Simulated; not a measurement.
# Photoemission of NH bridging a bond of graphene in every 18 sites, part 5 of 5

Aim: core-level components, unfolded bands and work function of NH bridging a bond of graphene in every 18 sites.

DFT, PBE, plane-wave PAW, default files, scalar-relativistic.

So far, work function, upper face (eV): step 2 (the plain sheet) 4.25; step 3 (relaxation) 4.32; step 4 (bands, DOS and potential) 4.32.

## Step 6: Other settings

This step: DFT, RPBE, plane-wave PAW, default files, scalar-relativistic; changed: basis.ecutrho_ratio = 8, accuracy = "low", hamiltonian.xc = "rpbe".

Other settings are tried.

input.yaml

```yaml
crystal:
  lattice:
    - [7.401, 0.0, 0.0]
    - [-3.7005, 6.4094540134, 0.0]
    - [0.0, 0.0, 16.3694551925]
  atoms:
    - { symbol: H, position: [0.3325389562, 0.9490243854, 0.5515305678], spin: 0.3 }
    - { symbol: "N", position: [0.3325189151, 0.8210741239, 0.5271208387], spin: 0.3 }
    - { symbol: C, position: [0.8879759585, 0.438120351, 0.4237157303] }
    - { symbol: C, position: [0.1076690216, 0.8856305137, 0.430231945], spin: 0.3 }
    - { symbol: C, position: [0.5561712266, 0.4397720157, 0.4251922131] }
    - { symbol: C, position: [0.5573484259, 0.1104667634, 0.4302160268], spin: 0.3 }
    - { symbol: C, position: [0.4454059753, 0.5518042508, 0.4285924601], spin: 0.3 }
    - { symbol: C, position: [0.1070341893, 0.5443606105, 0.4303264982], spin: 0.3 }
    - { symbol: C, position: [0.2196124913, 0.4389111382, 0.4285936669] }
    - { symbol: C, position: [0.2197405131, 0.1041290271, 0.4282669381] }
    - { symbol: C, position: [0.1088455645, 0.2161139372, 0.4251951531] }
    - { symbol: C, position: [0.2132043446, 0.7679952549, 0.4491298885], spin: 0.3 }
    - { symbol: C, position: [0.7765397553, 0.5498523866, 0.424396654] }
    - { symbol: C, position: [0.7769701198, 0.2171882538, 0.4237721478], spin: 0.3 }
    - { symbol: C, position: [0.8880569059, 0.7727304201, 0.4237781601] }
    - { symbol: C, position: [0.557983607, 0.769834636, 0.4302987171], spin: 0.3 }
    - { symbol: C, position: [0.4518231389, 0.8872980966, 0.4491084032], spin: 0.3 }
    - { symbol: C, position: [0.4452727951, 0.2168943065, 0.4282684848], spin: 0.3 }
    - { symbol: C, position: [0.7770487462, 0.8826602249, 0.4237011769], spin: 0.3 }
    - { symbol: C, position: [0.8884802866, 0.1058276127, 0.4243890843] }
magnetization:
  spin_polarized: true
kpoints:
  mp_grid: { grid: [6, 6, 1] }
scf:
  occupations: { method: fermi_dirac, width: 0.03 }
  n_extra_bands: 16
hamiltonian:
  xc: rpbe
  pseudopotentials: { kind: paw }
output:
  forces: true
  write_potential: true
  volumetric_format: []
  dos:
    projected:
      site_lists:
        centre: [16, 0, 1, 15, 5, 11]
        next_shell: [6, 7, 13, 17, 18, 3, 9, 8, 19]
        far: [4, 14, 10, 12, 2]
    de: 0.05
    e_range: [-30, 12]
    method: { smearing: { sigma: 0.15, scheme: gaussian } }
efield:
  axis: 3
  dipole_correction: true
basis:
  ecutrho_ratio: 8
accuracy: low
```

Started as:

```
$ dft run input.yaml --threads 4 --pin off --max-ram 12288MiB --backend cpu --events-out ev --progress --plain --runs-dir out
```

Numbers of over 12 decimals in the logs are rounded to 6 here.

Log:

```text
[...]
Crystal: 20 atoms, lattice volume = 776.508 Å³
Basis set: ecut = 420 eV, 15175 PW (Γ), exchange–correlation on 144×144×320 points (8 copies of the dense FFT grid, shifted against one another)
Bands: 55, of which v1, the nominal top of the filled ones, is band 39 counted from 1 (38 counted from 0)
Symmetry: 1 space group operations
k-points: 20 of 36 (time reversal used)
[...]
Starting moments: Σ|m| = 3.6 μB on 12 of 20 sites
[...]
SCF iter   1: F=—  HF=-4948.879493 eV  |F-HF|=—  |Δ(HF+E_count)|=         —  Δρ=3.44e-2 (↑2.78e-2 ↓3.44e-2)  dr2=2.58e1  dr2_m=4.75e-1  M=0.047 μB ∫|m|=0.470 μB  β_m=0.30  ethr=3.10e-3  p=-0.000 e·Å  D=-1.07e-8 V/Å  ΔV_dip=0.00 eV  dr2_dipole=1.50e-3  V_vac-E_F(+/−)=8.12/8.12 eV  ⟨swp⟩=15.7  Hψ=15282  notcnv=0  defer=80
[...]
SCF iter  20: F=-4939.535563 eV  HF=-4939.535563 eV  |F-HF|=1.82e-11  |Δ(HF+E_count)|=  1.18e-11  Δρ=1.10e-7 (↑9.66e-8 ↓1.10e-7)  dr2=8.48e-11  dr2_m=6.46e-11  M=0.000 μB ∫|m|=0.000 μB  ethr=1.94e-12  p=-0.019 e·Å  D=-4.49e-3 V/Å  ΔV_dip=0.07 eV  dr2_dipole=1.45e-12  V_vac-E_F(+/−)=4.21/4.13 eV  ⟨swp⟩=5.0  Hψ=11686  notcnv=0
SCF 1 converged in 20 iterations: F = -4939.535563 eV  dr2 = 8.48e-11
[...]
SCF converged after 20 iterations
Magnetization: 0.0000 μB (39.0000 up, 39.0000 down)
Absolute magnetization: 0.0000 μB (∫|ρ↑−ρ↓|, with the PAW one-centre terms)
[...]
Per-site moments (μB) at R_I (Å): [(2.1242470900079068e-7, 0.423943), (-4.237521351446828e-7, 0.423943), (-2.694501527269096e-7, 0.580972), (7.287316136345668e-8, 0.577905), (-1.3069969002807985e-6, 0.582657), (-4.976584004579292e-7, 0.577914), (1.2081346989343407e-6, 0.576668), (-4.4639328414089565e-8, 0.576665), (6.896734298456171e-8, 0.576665), (-1.507830779191936e-8, 0.577905), (-7.53773235468118e-7, 0.582649), ( [...]
Free energy (F): -4939.535563 eV
[...]
Internal energy: -4939.534275 eV  (E = F + TS)
E sigma→0 (E₀):  -4939.534919 eV
Entropy (-TS):   -0.001288 eV (-0.064 meV/atom)
Fermi energy:    -1.704884 eV
Dipole field:    D = -0.004489 V/Å  (p = -0.019262 e·Å, saw-weighted, corrected)
Work function:   Φ+ = 4.2067 eV   Φ− = 4.1332 eV
[...]
--- Forces (eV/Å), atoms counted from 1 ---
  atom   1  H      0.00240876    -0.00371918     0.01493654
  atom   2  N      0.01546986    -0.02130194     0.39721526
  atom   3  C     -0.00457935     0.00826591    -0.01862495
  atom   4  C      0.00427703    -0.00799012    -0.03394869
  atom   5  C     -0.00151959    -0.00091771    -0.00978913
  atom   6  C      0.00490571    -0.00654397    -0.03277273
  atom   7  C     -0.00383436    -0.00185931    -0.00751734
  atom   8  C      0.00638952     0.00513233    -0.03336542
  atom   9  C      0.00412820     0.00227818    -0.00507451
  atom  10  C     -0.00051804     0.00857956    -0.01211042
  atom  11  C      0.00254025     0.00061500    -0.01116960
  atom  12  C     -0.03096645    -0.00146784    -0.06367378
  atom  13  C      0.00366701     0.00704258    -0.00695366
  atom  14  C      0.00442344    -0.01023449    -0.02355172
  atom  15  C      0.00392016    -0.01038599    -0.02376107
  atom  16  C     -0.00684414    -0.00301271    -0.03039865
  atom  17  C      0.01372344     0.02565536    -0.06006422
  atom  18  C     -0.00588290     0.00438870    -0.01397632
  atom  19  C     -0.00460347     0.00628919    -0.01855117
  atom  20  C     -0.00710591    -0.00081178    -0.00686530
  max |Σ_I F_I| component: 1.69e-5 eV/Å
--- Band table (eV; the first three rows and the last of 40) ---
  k-point 0 ↑: bands = [... 35 lower, -4.8006, -4.5540, -2.6260, -1.7619, -1.6479, -0.5178, 1.3695, 1.5983, ... 12 higher]
  k-point 1 ↑: bands = [... 35 lower, -4.8103, -4.4161, -2.9677, -2.2438, -1.1908, -0.2461, 1.4109, 1.5650, ... 12 higher]
  k-point 2 ↑: bands = [... 35 lower, -4.6451, -4.2686, -3.5726, -2.8507, -0.6693, 0.2456, 0.9367, 1.1877, ... 12 higher]
  k-point 19 ↓: bands = [... 35 lower, -4.3314, -4.1610, -3.9780, -3.2336, -0.3098, 0.3117, 0.7866, 0.8131, ... 12 higher]
```

Elapsed: 2.5 min, on 4 threads of Arm Neoverse V2, shared host; peak memory 2.6 GiB.

Residual by cycle:

cycle, log10 residual and a bar from the least value:
```
        1        1.4 ##############################
        3       -0.6 #########################
        4       -1.1 #######################
        6       -2.9 ###################
        8       -4.2 ###############
       10       -3.5 #################
       11       -4.6 ##############
       13       -5.5 ############
       15       -7.2 #######
       17       -8.1 #####
       18       -8.8 ###
       20      -10.1
```

The run finished with changed settings (basis.ecutrho_ratio = 8, accuracy = "low" and hamiltonian.xc = "rpbe"); it serves as a test.

The two runs compared:

| quantity | this run | sound run | difference |
| --- | --- | --- | --- |
| smearing term TS (eV) | 0.0012879 | 0.0012901 | -2.1e-6 |
| Fermi energy (eV) | -1.7049 | -1.8212 | 0.116 |
| magnetization (μB) | 7.462e-7 | 4.879e-7 | 2.6e-7 |
| absolute magnetization (μB) | 2.050e-5 | 1.394e-5 | 6.6e-6 |
| work function, upper face (eV) | 4.2067 | 4.3207 | -0.114 |
| work function, lower face (eV) | 4.1332 | 4.255 | -0.122 |

One result that differs is the work function, lower face, 4.13 eV against 4.25 eV.

## Step 7: What came out

- work function: 4.32 eV (other face 4.25 eV)
- change from the clean face: +0.07 eV
- C core shifts among the listed atoms, from the last listed one: -1.73 to +0.00 eV

**Reading.** The Fermi level of NH bridging a bond of graphene in every 18 sites lies 4.32 eV (other face 4.25 eV) below the vacuum, a change of +0.07 eV from the clean face. Core shifts: C -1.73 to +0.00 eV. Among the sites run, the most bound C 1s level is that of C17 (2.0 Å from H1), bonded to 3 C and 1 N; the least bound, 1.73 eV shallower, that of C8 (3.3 Å from H1), tied with C16, bonded to 3 C. These are excitation energies with the electron kept in the cell, so its attraction to the hole, which differs by site, enters the order. At 21.2 eV the valence spectrum has its highest listed peaks within 10.2 eV at 1.1 eV (C 2p), 2.7 eV (C 2p), 6.3 eV (C 2p), 9.3 eV (C 2p) and 10.1 eV (C 2p). At 1486.7 eV the valence spectrum has its highest listed peaks within 22.4 eV at 14.9 eV (C 2s), 16.7 eV (C 2s), 17.5 eV (C 2s), 18.8 eV (C 2s) and 21.0 eV (mixed, N 2s leading). The shell named is the one with most of the intensity, cross sections included, not always the one with most states there. The k-mesh shows a small opening between filled and empty bands, but along the path they come within 0.05 eV of each other or close in steeply between the sampled points, which is below what this mesh and smearing resolve, so no gap is quoted; energies count from the top of the filled bands on the mesh, a little under the Fermi level.

[Logs are printed without paths, hosts, clocks, repeated set-up lines and the standing remarks that a program may print on its own settings, such as how far it seeks lower states.]

[Hosts, paths, dates, database ids (printed as entryN), source tags and the programs' standing remarks are cut or masked in the printed files.]

[Maps of the electrostatic potential energy from the program leave out the sawtooth potential of an applied field or a dipole correction, so their vacuum need not be flat; work functions include it.]
